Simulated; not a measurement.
# I on Mo(110): change of the work function

Aim: the work function of Mo(110) at several coverages of I (hollow site), and the dipole that each adsorbate carries.

Program: an electronic-structure code. Level of theory: plane-wave DFT, PBE, built-in PAW, in the first sound run; inputs show where later runs differ. Results are calculated unless marked as measured.

## (1) The starting structure

The cell holds 4 atoms: 4 Mo. Its edges and angles: a = 2.728 Å, b = 2.728 Å, c = 24.682 Å, α = 90.0°, β = 90.0°, γ = 70.5°. Vacuum lies along c.

## (2) The clean slab

The bare slab comes first, as the zero from which every change is counted. The two lowest layers are held at bulk places and the upper ones relax. The dipole correction removes the false field that a one-sided slab makes across the periodic vacuum, so each face gets a flat vacuum level of its own.

input.yaml

```yaml
crystal:
  lattice:
    - [2.2273863607, -1.575, 0.0]
    - [2.2273863607, 1.575, 0.0]
    - [0.0, 0.0, 24.6821590822]
  atoms:
    - { symbol: Mo, position: [0.0, 0.0, 0.3646358477] }
    - { symbol: Mo, position: [0.5, 0.5, 0.4548786159] }
    - { symbol: Mo, position: [0.0, 0.0, 0.5451213841] }
    - { symbol: Mo, position: [0.5, 0.5, 0.6353641523] }
kpoints:
  mp_grid: { grid: [12, 12, 1] }
hamiltonian:
  xc: pbe
scf:
  occupations: { method: fermi_dirac, width: 0.1 }
  convergence: { dr2_threshold: 1.0e-08 }
efield:
  axis: 3
  dipole_correction: true
  ramp_position: 0.97
  ramp_width: 0.06
relax:
  f_tol: 0.02
  max_steps: 60
  constraints: [{ sites: [0, 1] }]
output:
  write_potential: true
  write_density: true
  volumetric_format: npy
```

Run with:

```bash
> dft run input.yaml --threads 4 --pin off --max-ram 12288MiB --backend cpu --events-out ev --progress --plain --runs-dir out
```

Numbers of over 12 decimals in the logs are rounded to 6 here.

Log:

```text
Engine: dft, aarch64-unknown-linux-gnu
Pseudopotentials: kind: paw
Pseudopotential: Mo, paw, valence charge 14, recommended cutoff 420 eV (normal), Mo.paw
Functional definition: PBE
  parameter kappa = 0.804
  parameter beta = 0.066725
  exchange = pbe_x(kappa = kappa, mu = beta*pi^2/3)
  correlation = pbe_c(beta = beta)
Crystal: 4 atoms, lattice volume = 173.177 Å³
Basis set: ecut = 420 eV, 3445 PW (Γ), exchange–correlation on 40×40×360 points (8 copies of the dense FFT grid, shifted against one another)
Bands: 34, of which v1, the nominal top of the filled ones, is band 28 counted from 1 (27 counted from 0)
Symmetry: 4 space group operations
k-points: 43 of 144
Non-local potential: Mo, projectors of the file, l = 0: 3, l = 1: 2, l = 2: 2, l = 3: 1
PAW form: soft (Blöchl's): semilocal exchange-correlation on the pseudo side does not see the compensation charge
PAW one-centre angular grid: Mo, 590 points (default); XC on 64 Gauss nodes
Initial density: superposition of atomic densities (neutral atoms: chi_scale 0, normalization atom), corrected by the library's trained network
Initial wavefunctions: pseudopotential atomic-orbital guess
Functional: x = pbe(κ = 0.804, μ = 0.219515), c = pbe(β = 0.066725)
SCF iter   1: F=—  HF=-19821.647128 eV  |F-HF|=—  |Δ(HF+E_count)|=         —  Δρ=3.78e-3  dr2=1.40e-1  ethr=1.77e-3  p=-0.000 e·Å  D=-4.77e-14 V/Å  ΔV_dip=0.00 eV  dr2_dipole=1.17e-6  V_vac-E_F(+/−)=4.86/4.86 eV  ⟨swp⟩=8.9  Hψ=15645  notcnv=0  defer=5
efield: sawtooth ramp at fractional position 0.9700 (set: `efield.ramp_position`, or a place that a band, a saddle search or an elastic batch's reference lends), width 0.0600; the density the first Hamiltonian is built on has a dipole p = -0.000 e·Å; the dipole correction subtracts the counter field D = -4.77e-14 V/Å, which shifts the + side's vacuum level by +0.00 eV against the − side's; the planar-averaged density in the ramp window peaks in size at 1.4e-5 e/Å³
automatic band count: the SCF goes on with 40 bands, as 34 were too few: the levels above may hold too much charge
preconditioner: auto → LDOS  [metal: Δε(μ)=0.026 eV  Ē_g=5.170 eV  σ=0.100 eV  W_gap=0.07  n_scr=16 (ndim 8)  ℏωp=13.8 eV  f_vac=0.563  D(μ)=3.57/eV (n_scr^D=14)  β→1.0]
SCF iter   2: F=—  HF=-19821.643445 eV  |F-HF|=—  |Δ(HF+E_count)|=   3.68e-3  Δρ=1.93e-3  dr2=1.96e-2  ethr=2.50e-4  p=0.000 e·Å  D=4.94e-6 V/Å  ΔV_dip=-0.00 eV  dr2_dipole=1.04e-6  V_vac-E_F(+/−)=4.70/4.70 eV  ⟨swp⟩=2.1  Hψ=2763  notcnv=0  defer=21
SCF iter   3: F=—  HF=-19821.641432 eV  |F-HF|=—  |Δ(HF+E_count)|=   2.01e-3  Δρ=5.02e-4  dr2=1.45e-3  ethr=3.50e-5  p=0.000 e·Å  D=3.71e-6 V/Å  ΔV_dip=-0.00 eV  dr2_dipole=1.26e-7  V_vac-E_F(+/−)=4.72/4.72 eV  ⟨swp⟩=2.2  Hψ=2388  notcnv=0  defer=21
SCF iter   4: F=—  HF=-19821.641192 eV  |F-HF|=—  |Δ(HF+E_count)|=   2.41e-4  Δρ=1.36e-4  dr2=7.48e-5  ethr=2.60e-6  p=0.000 e·Å  D=1.73e-6 V/Å  ΔV_dip=-0.00 eV  dr2_dipole=3.26e-8  V_vac-E_F(+/−)=4.71/4.71 eV  ⟨swp⟩=3.0  Hψ=2598  notcnv=0  defer=21
SCF iter   5: F=—  HF=-19821.641212 eV  |F-HF|=—  |Δ(HF+E_count)|=   2.06e-5  Δρ=3.96e-5  dr2=6.14e-6  ethr=1.34e-7  p=0.000 e·Å  D=1.84e-7 V/Å  ΔV_dip=-0.00 eV  dr2_dipole=7.59e-10  V_vac-E_F(+/−)=4.70/4.70 eV  ⟨swp⟩=2.6  Hψ=2473  notcnv=0  defer=21
SCF iter   6: F=—  HF=-19821.641292 eV  |F-HF|=—  |Δ(HF+E_count)|=   7.97e-5  Δρ=1.55e-5  dr2=8.69e-7  ethr=1.10e-8  p=-0.000 e·Å  D=-9.75e-8 V/Å  ΔV_dip=0.00 eV  dr2_dipole=2.59e-12  V_vac-E_F(+/−)=4.70/4.70 eV  ⟨swp⟩=2.1  Hψ=2413  notcnv=0  defer=21
SCF iter   7: F=—  HF=-19821.641293 eV  |F-HF|=—  |Δ(HF+E_count)|=   4.78e-7  Δρ=4.02e-6  dr2=7.38e-8  ethr=1.55e-9  p=-0.000 e·Å  D=-1.25e-7 V/Å  ΔV_dip=0.00 eV  dr2_dipole=3.69e-11  V_vac-E_F(+/−)=4.69/4.69 eV  ⟨swp⟩=2.1  Hψ=2303  notcnv=0  defer=21
SCF iter   8: F=-19821.641293 eV  HF=-19821.641293 eV  |F-HF|=4.27e-9  |Δ(HF+E_count)|=   8.39e-8  Δρ=1.47e-6  dr2=6.62e-9  ethr=1.79e-11  p=-0.000 e·Å  D=-2.43e-8 V/Å  ΔV_dip=0.00 eV  dr2_dipole=1.83e-12  V_vac-E_F(+/−)=4.69/4.69 eV  ⟨swp⟩=10.7  Hψ=11440  notcnv=0
SCF 1 converged in 8 iterations: F = -19821.641293 eV  dr2 = 6.62e-9
  greatest PAW one-centre occupation: 0.998 electrons in one spin orbital (limit 2), on the Mo atom at site 0 (counted from 0), in its partial waves of l = 0
relax step   1: F+E_penalty+E_count = -19821.64129266 eV  Δ(F+E_penalty+E_count) = +0.000e0 eV  max|allowed force component| = 6.071e-1 eV/Å  Δτ_max = 0.0000 Å  (8 SCF iters, accepted)
Bands: 40, of which v1, the nominal top of the filled ones, is band 28 counted from 1 (27 counted from 0)
Initial density: handed on by an earlier stage of this run
Initial wavefunctions: those handed on with the density
iter 1 solved again at ethr=6.81e-4 eV; its pass at ethr=3.10e-3 eV (dr2=3.81e-1 eV) is discarded
SCF iter   1: F=—  HF=-19821.655302 eV  |F-HF|=—  |Δ(HF+E_count)|=         —  Δρ=9.01e-3  dr2=3.79e-1  ethr=6.81e-4  p=0.000 e·Å  D=7.11e-7 V/Å  ΔV_dip=-0.00 eV  dr2_dipole=2.16e-3  V_vac-E_F(+/−)=4.71/4.71 eV  ⟨swp⟩=1.6  Hψ=6582  notcnv=0  defer=26
efield: sawtooth ramp at fractional position 0.9700 (set: `efield.ramp_position`, or a place that a band, a saddle search or an elastic batch's reference lends), width 0.0600; the density the first Hamiltonian is built on has a dipole p = 0.000 e·Å; the dipole correction subtracts the counter field D = 7.11e-7 V/Å, which shifts the + side's vacuum level by -0.00 eV against the − side's; the planar-averaged density in the ramp window peaks in size at 3.6e-6 e/Å³
preconditioner: auto → LDOS  [metal: Δε(μ)=0.032 eV  Ē_g=5.280 eV  σ=0.100 eV  W_gap=0.08  n_scr=16 (ndim 8)  ℏωp=13.8 eV  f_vac=0.569  D(μ)=3.64/eV (n_scr^D=14)  β→1.0]
SCF iter   2: F=—  HF=-19821.637650 eV  |F-HF|=—  |Δ(HF+E_count)|=   1.77e-2  Δρ=4.01e-3  dr2=1.08e-1  ethr=6.78e-4  p=0.007 e·Å  D=7.44e-3 V/Å  ΔV_dip=-0.18 eV  dr2_dipole=1.22e-3  V_vac-E_F(+/−)=4.51/4.69 eV  ⟨swp⟩=2.3  Hψ=2710  notcnv=0  defer=26
SCF iter   3: F=—  HF=-19821.629266 eV  |F-HF|=—  |Δ(HF+E_count)|=   8.38e-3  Δρ=1.79e-3  dr2=1.82e-2  ethr=1.92e-4  p=0.006 e·Å  D=6.37e-3 V/Å  ΔV_dip=-0.16 eV  dr2_dipole=2.87e-4  V_vac-E_F(+/−)=4.55/4.71 eV  ⟨swp⟩=2.4  Hψ=3010  notcnv=0  defer=26
SCF iter   4: F=—  HF=-19821.625514 eV  |F-HF|=—  |Δ(HF+E_count)|=   3.75e-3  Δρ=4.20e-4  dr2=7.00e-4  ethr=3.26e-5  p=0.007 e·Å  D=7.29e-3 V/Å  ΔV_dip=-0.18 eV  dr2_dipole=1.75e-5  V_vac-E_F(+/−)=4.52/4.70 eV  ⟨swp⟩=3.0  Hψ=2790  notcnv=0  defer=26
[...]
SCF iter   2: F=—  HF=-19821.665870 eV  |F-HF|=—  |Δ(HF+E_count)|=   3.93e-3  Δρ=2.32e-3  dr2=4.41e-2  ethr=1.98e-4  p=0.006 e·Å  D=6.20e-3 V/Å  ΔV_dip=-0.15 eV  dr2_dipole=3.08e-3  V_vac-E_F(+/−)=4.55/4.71 eV  ⟨swp⟩=2.0  Hψ=2812  notcnv=0  defer=26
SCF iter   3: F=—  HF=-19821.662933 eV  |F-HF|=—  |Δ(HF+E_count)|=   2.94e-3  Δρ=8.29e-4  dr2=4.40e-3  ethr=7.87e-5  p=0.006 e·Å  D=6.03e-3 V/Å  ΔV_dip=-0.15 eV  dr2_dipole=6.38e-4  V_vac-E_F(+/−)=4.55/4.70 eV  ⟨swp⟩=2.0  Hψ=2291  notcnv=0  defer=26
SCF iter   4: F=—  HF=-19821.662283 eV  |F-HF|=—  |Δ(HF+E_count)|=   6.51e-4  Δρ=2.74e-4  dr2=4.17e-4  ethr=7.86e-6  p=0.005 e·Å  D=5.31e-3 V/Å  ΔV_dip=-0.13 eV  dr2_dipole=6.02e-5  V_vac-E_F(+/−)=4.57/4.70 eV  ⟨swp⟩=3.5  Hψ=3106  notcnv=0  defer=26
SCF iter   5: F=—  HF=-19821.662246 eV  |F-HF|=—  |Δ(HF+E_count)|=   3.68e-5  Δρ=7.82e-5  dr2=1.95e-5  ethr=7.45e-7  p=0.005 e·Å  D=5.03e-3 V/Å  ΔV_dip=-0.12 eV  dr2_dipole=1.51e-6  V_vac-E_F(+/−)=4.57/4.70 eV  ⟨swp⟩=2.5  Hψ=2546  notcnv=0  defer=26
SCF iter   6: F=—  HF=-19821.662253 eV  |F-HF|=—  |Δ(HF+E_count)|=   7.25e-6  Δρ=2.97e-5  dr2=1.84e-6  ethr=3.47e-8  p=0.005 e·Å  D=4.92e-3 V/Å  ΔV_dip=-0.12 eV  dr2_dipole=6.05e-9  V_vac-E_F(+/−)=4.57/4.70 eV  ⟨swp⟩=2.1  Hψ=2333  notcnv=0  defer=26
SCF iter   7: F=—  HF=-19821.662328 eV  |F-HF|=—  |Δ(HF+E_count)|=   7.45e-5  Δρ=1.27e-5  dr2=5.17e-7  ethr=3.28e-9  p=0.005 e·Å  D=4.84e-3 V/Å  ΔV_dip=-0.12 eV  dr2_dipole=2.83e-8  V_vac-E_F(+/−)=4.58/4.70 eV  ⟨swp⟩=2.1  Hψ=2436  notcnv=0  defer=26
SCF iter   8: F=—  HF=-19821.662328 eV  |F-HF|=—  |Δ(HF+E_count)|=   8.29e-8  Δρ=2.78e-6  dr2=3.22e-8  ethr=9.24e-10  p=0.005 e·Å  D=4.83e-3 V/Å  ΔV_dip=-0.12 eV  dr2_dipole=1.60e-9  V_vac-E_F(+/−)=4.58/4.70 eV  ⟨swp⟩=2.8  Hψ=3061  notcnv=0  defer=26
SCF iter   9: F=-19821.662328 eV  HF=-19821.662328 eV  |F-HF|=6.62e-9  |Δ(HF+E_count)|=   1.90e-8  Δρ=8.02e-7  dr2=1.26e-9  ethr=1.79e-11  p=0.005 e·Å  D=4.82e-3 V/Å  ΔV_dip=-0.12 eV  dr2_dipole=8.06e-15  V_vac-E_F(+/−)=4.58/4.70 eV  ⟨swp⟩=10.1  Hψ=11130  notcnv=0
SCF 3 converged in 9 iterations: F = -19821.662328 eV  dr2 = 1.26e-9
relax step   3: F+E_penalty+E_count = -19821.66232783 eV  Δ(F+E_penalty+E_count) = -2.104e-2 eV  max|allowed force component| = 1.718e-1 eV/Å  Δτ_max = 0.0695 Å  (9 SCF iters, accepted)
SCF iter   1: F=—  HF=-19821.663916 eV  |F-HF|=—  |Δ(HF+E_count)|=         —  Δρ=8.39e-4  dr2=3.50e-3  ethr=6.23e-5  p=0.005 e·Å  D=4.82e-3 V/Å  ΔV_dip=-0.12 eV  dr2_dipole=1.17e-4  V_vac-E_F(+/−)=4.57/4.69 eV  ⟨swp⟩=2.4  Hψ=3395  notcnv=0  defer=26
efield: sawtooth ramp at fractional position 0.9700 (set: `efield.ramp_position`, or a place that a band, a saddle search or an elastic batch's reference lends), width 0.0600; the density the first Hamiltonian is built on has a dipole p = 0.005 e·Å; the dipole correction subtracts the counter field D = 4.82e-3 V/Å, which shifts the + side's vacuum level by -0.12 eV against the − side's; the planar-averaged density in the ramp window peaks in size at 4.2e-6 e/Å³
preconditioner: auto → LDOS  [metal: Δε(μ)=0.010 eV  Ē_g=5.198 eV  σ=0.100 eV  W_gap=0.02  n_scr=16 (ndim 8)  ℏωp=13.8 eV  f_vac=0.567  D(μ)=3.47/eV (n_scr^D=14)  β→1.0]
SCF iter   2: F=—  HF=-19821.663778 eV  |F-HF|=—  |Δ(HF+E_count)|=   1.38e-4  Δρ=4.26e-4  dr2=1.37e-3  ethr=6.24e-6  p=0.004 e·Å  D=4.06e-3 V/Å  ΔV_dip=-0.10 eV  dr2_dipole=2.10e-5  V_vac-E_F(+/−)=4.60/4.70 eV  ⟨swp⟩=2.0  Hψ=2569  notcnv=0  defer=26
SCF iter   3: F=—  HF=-19821.663680 eV  |F-HF|=—  |Δ(HF+E_count)|=   9.75e-5  Δρ=1.70e-4  dr2=1.67e-4  ethr=2.44e-6  p=0.004 e·Å  D=4.18e-3 V/Å  ΔV_dip=-0.10 eV  dr2_dipole=3.14e-6  V_vac-E_F(+/−)=4.59/4.69 eV  ⟨swp⟩=2.0  Hψ=2242  notcnv=0  defer=26
SCF iter   4: F=—  HF=-19821.663648 eV  |F-HF|=—  |Δ(HF+E_count)|=   3.23e-5  Δρ=4.02e-5  dr2=5.53e-6  ethr=2.98e-7  p=0.004 e·Å  D=4.07e-3 V/Å  ΔV_dip=-0.10 eV  dr2_dipole=5.62e-7  V_vac-E_F(+/−)=4.60/4.70 eV  ⟨swp⟩=3.4  Hψ=3040  notcnv=0  defer=26
SCF iter   5: F=—  HF=-19821.663725 eV  |F-HF|=—  |Δ(HF+E_count)|=   7.67e-5  Δρ=1.23e-5  dr2=5.71e-7  ethr=9.88e-9  p=0.004 e·Å  D=3.99e-3 V/Å  ΔV_dip=-0.10 eV  dr2_dipole=4.19e-8  V_vac-E_F(+/−)=4.60/4.70 eV  ⟨swp⟩=2.7  Hψ=2627  notcnv=0  defer=26
SCF iter   6: F=—  HF=-19821.663725 eV  |F-HF|=—  |Δ(HF+E_count)|=   2.10e-7  Δρ=3.79e-6  dr2=5.79e-8  ethr=1.02e-9  p=0.004 e·Å  D=3.95e-3 V/Å  ΔV_dip=-0.10 eV  dr2_dipole=2.24e-9  V_vac-E_F(+/−)=4.60/4.70 eV  ⟨swp⟩=2.3  Hψ=2351  notcnv=0  defer=26
SCF iter   7: F=-19821.663725 eV  HF=-19821.663725 eV  |F-HF|=3.88e-9  |Δ(HF+E_count)|=   3.93e-8  Δρ=1.56e-6  dr2=8.52e-9  ethr=1.79e-11  p=0.004 e·Å  D=3.94e-3 V/Å  ΔV_dip=-0.10 eV  dr2_dipole=2.54e-10  V_vac-E_F(+/−)=4.60/4.70 eV  ⟨swp⟩=10.8  Hψ=11535  notcnv=0
SCF 4 converged in 7 iterations: F = -19821.663725 eV  dr2 = 8.52e-9
relax step   4: F+E_penalty+E_count = -19821.66372504 eV  Δ(F+E_penalty+E_count) = -1.397e-3 eV  max|allowed force component| = 6.160e-3 eV/Å  Δτ_max = 0.0105 Å  (7 SCF iters, accepted)
NSCF: frozen V_eff on 43 k-points
the band table was solved once a step of the walk had ended and its energy, with any forces and stress, was formed, with the checks that follow a solve (8320 applications of the Hamiltonian). They found nothing against the state; the energy, forces and stress were not computed again (output.eigenvalues in the input reference)
SCF converged after 7 iterations
Free energy (F): -19821.663725 eV
Harris-Foulkes:  -19821.663725 eV  (|F-HF|=3.88e-9)
Internal energy: -19821.546906 eV  (E = F + TS)
E sigma→0 (E₀):  -19821.605316 eV
Entropy (-TS):   -0.116819 eV (-29.205 meV/atom)
Fermi energy:    4.749028 eV
Dipole field:    D = 0.003959 V/Å  (p = 0.003789 e·Å, saw-weighted, corrected)
Work function:   Φ+ = 4.5981 eV   Φ− = 4.6959 eV
Levels:          The Fermi level and band energies are counted from a zero that moves with the ramp; work functions are not
--- Per-component energies (eV) ---
  E_band       = -1128.803101
  E_kinetic    = 1758.636077
  E_local      = -73076.344926  (includes V_loc(G=0)·N_el)
  E_nonlocal   = 573.008626
  E_hartree    = 35551.714988
  E_xc         = -730.509318
  E_vxc        = -911.323818  (∫ρ·V_xc dr)
  E_paw        = -12805.328642  (= ΣΔE_a)
  E_vpaw       = -576.218629  (= ΣTr[D̂ρ^β])
  E_aug_tail   = 0.000170  (compensation charges beyond the density's cutoff)
  E_efield     = 0.000007  (sawtooth field / dipole correction)
  E_vefield    = 0.002053  (∫n·V_field dr)
  E_ewald      = 28907.276112
  E_smearing   = -0.116819  (= −TS)
  E_closure    = -0.000000  (closes the sum)
  Σ components = -19821.663725   (vs F -19821.663725, Δ=0.00e0)
--- Forces (eV/Å), atoms counted from 1 ---
  atom   1  Mo     0.00000000     0.00000000     0.48968382
  atom   2  Mo     0.00000000    -0.00000000    -0.48732685
  atom   3  Mo     0.00000000    -0.00000000    -0.00615989
  atom   4  Mo     0.00000000     0.00000000     0.00374740
  max |Σ_I F_I| component: 5.55e-5 eV/Å
--- Band table (eV; the first three rows and the last of 43) ---
  k-point 0: bands = [... 24 lower, 3.2679, 3.3587, 3.5222, 3.7666, 4.8655, 5.1015, 5.8499, 5.9160, ... 8 higher]
  k-point 1: bands = [... 24 lower, 3.1262, 3.2374, 3.5562, 3.9741, 4.5550, 5.1890, 5.4643, 5.7715, ... 8 higher]
  k-point 2: bands = [... 24 lower, 2.9540, 3.0742, 3.7021, 3.9784, 4.4501, 4.6794, 5.6510, 5.7078, ... 8 higher]
  k-point 42: bands = [... 24 lower, 3.2412, 5.2680, 5.2859, 5.5507, 5.7353, 6.1980, 7.4154, 7.7054, ... 8 higher]
--- Relaxed structure (4 steps of the walk, 3 accepted, 0 SCFs on fresh bases) ---
  F+E_penalty+E_count = -19821.66372504 eV   max|allowed force component| = 6.160e-3 eV/Å
  atoms:
    - { symbol: Mo, position: [0.0, 0.0, 0.364636] }
    - { symbol: Mo, position: [0.500000, 0.500000, 0.454879] }
    - { symbol: Mo, position: [-3.9180990042764115e-19, 3.9180990042764115e-19, 0.546022] }
    - { symbol: Mo, position: [0.500000, 0.500000, 0.632974] }
```

Wall time 26 s (4 threads of Arm Neoverse V1, shared host); peak memory 0.58 GiB; 1.7 min of CPU time.

Relaxation path:

```csv
step,energy less that of the first step (eV),largest force component (eV/Å)
1,0.0000,0.6071
2,0.0156,0.8030
3,-0.0210,0.1718
4,-0.0224,0.0062
```

Relaxation step 2 was tried and not accepted.

Forces are held to the 4 operations that the run works with; a distortion that breaks them can't arise in this run.

The atoms that moved most (Å):

```csv
atom,dx,dy,dz,length
Mo4,0.000,0.000,-0.059,0.059
Mo3,0.000,0.000,0.022,0.022
```

Final coordinates:

```xyz
4
Lattice="2.2274 -1.5750 0.0000 2.2274 1.5750 0.0000 0.0000 0.0000 24.6822" Properties=species:S:1:pos:R:3
Mo    0.0000    0.0000    9.0000
Mo    2.2274    0.0000   11.2274
Mo    0.0000    0.0000   13.4770
Mo    2.2274    0.0000   15.6232
```

This step gave:

```yaml
energy_at_zero_smearing: -19821.6053 eV
work_function_upper_face: 4.598 eV
work_function_lower_face: 4.696 eV
dipole_along_the_normal: 0.003789 e·Å
step_between_the_vacuum_levels: -0.09771 eV
```

Running mean over 2.227 Å of the planar mean; the ramp of the sawtooth is left out. Table of electron's electrostatic potential energy less the Fermi level by z:

| z (Å) | electron's electrostatic potential energy less the Fermi level (eV) |
| --- | --- |
| 3.5 | 4.70 |
| 4.0 | 4.69 |
| 4.5 | 4.69 |
| 5.0 | 4.68 |
| 5.5 | 4.65 |
| 6.0 | 4.55 |
| 6.5 | 4.23 |
| 7.0 | 3.21 |
| 7.5 | -0.134 |
| 8.0 | -5.98 |
| 8.5 | -10.8 |
| 9.0 | -12.4 |
| 9.5 | -12.6 |
| 10.0 | -12.7 |
| 10.5 | -12.8 |
| 11.0 | -12.9 |
| 11.5 | -12.9 |
| 12.0 | -12.7 |
| 12.5 | -12.7 |
| 13.0 | -12.8 |
| 13.5 | -13.0 |
| 14.0 | -13.4 |
| 14.5 | -13.7 |
| 15.0 | -13.3 |
| 15.5 | -12.7 |
| 16.0 | -11.5 |
| 16.5 | -7.48 |
| 17.0 | -1.49 |
| 17.5 | 2.59 |
| 18.0 | 3.99 |
| 18.5 | 4.41 |
| 19.0 | 4.54 |
| 19.5 | 4.58 |
| 20.0 | 4.59 |
| 20.5 | 4.60 |
| 21.0 | 4.60 |
| 21.5 | 4.60 |

The relaxation took 4 steps and lowered the energy by 0.022 eV; the largest force on the free atoms ends at 0.0062 eV/Å.

The work function of the upper face is 4.60 eV.

(Part 1 of 5 ends here.)

[Logs are printed without paths, hosts, clocks, repeated set-up lines and the standing remarks that a program may print on its own settings, such as how far it seeks lower states.]

[Hosts, paths, dates, database ids (printed as entryN), source tags and the programs' standing remarks are cut or masked in the printed files.]

[Maps of the electrostatic potential energy from the program leave out the sawtooth potential of an applied field or a dipole correction, so their vacuum need not be flat; planar profiles and work functions include it.]
